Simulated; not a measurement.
```
! title: 1T-IrSeTe bilayer (like faces together) in a perpendicular field
! method: plane-wave DFT, PBE-D3(BJ), built-in PAW (and 2 further levels or steps)
! program: unnamed code
! settings of one run: cutoff 420 eV, 18×18×1 k-mesh, smearing width 0.05 eV, 2 layers, stack 1T-IrSeTe bilayer (like faces together), PAW set soft 2
! cost: 10 runs, 10 min in all on 4 threads of Arm Neoverse V2, shared host (the runs of this entry)
! notes: The program’s warnings: xc potential rough in thin density. The first relaxation ran with spin and lost its moment, and the later runs have none; other magnetic states were not tried. Spin-orbit coupling is left out, which matters for the bands of elements this heavy.
! gap without field: none
! work function, upper face: 4.79 eV
! equivalent conductor thickness, atoms held: 11.1 Å
! equivalent conductor thickness, atoms relaxed: 11.1 Å
CELL_PARAMETERS angstrom
3.72649 0.00000 0.00000
-1.86324 3.22723 0.00000
0.00000 0.00000 26.32062
ATOMIC_POSITIONS crystal
Te 0.66667 0.33333 0.34194
Ir 0.00000 0.00000 0.40158
Se 0.33333 0.66667 0.44940
Te 0.00000 0.00000 0.65806
Ir 0.33333 0.66667 0.59880
Se 0.66667 0.33333 0.55050
```

[Logs are printed without paths, hosts, clocks, repeated set-up lines and the standing remarks that a program may print on its own settings, such as how far it seeks lower states.]

[Hosts, paths, dates, database ids (printed as entryN), source tags and the programs' standing remarks are cut or masked in the printed files.]

[Maps of the electrostatic potential energy from the program leave out the sawtooth potential of an applied field or a dipole correction, so their vacuum need not be flat; planar profiles and work functions include it.]
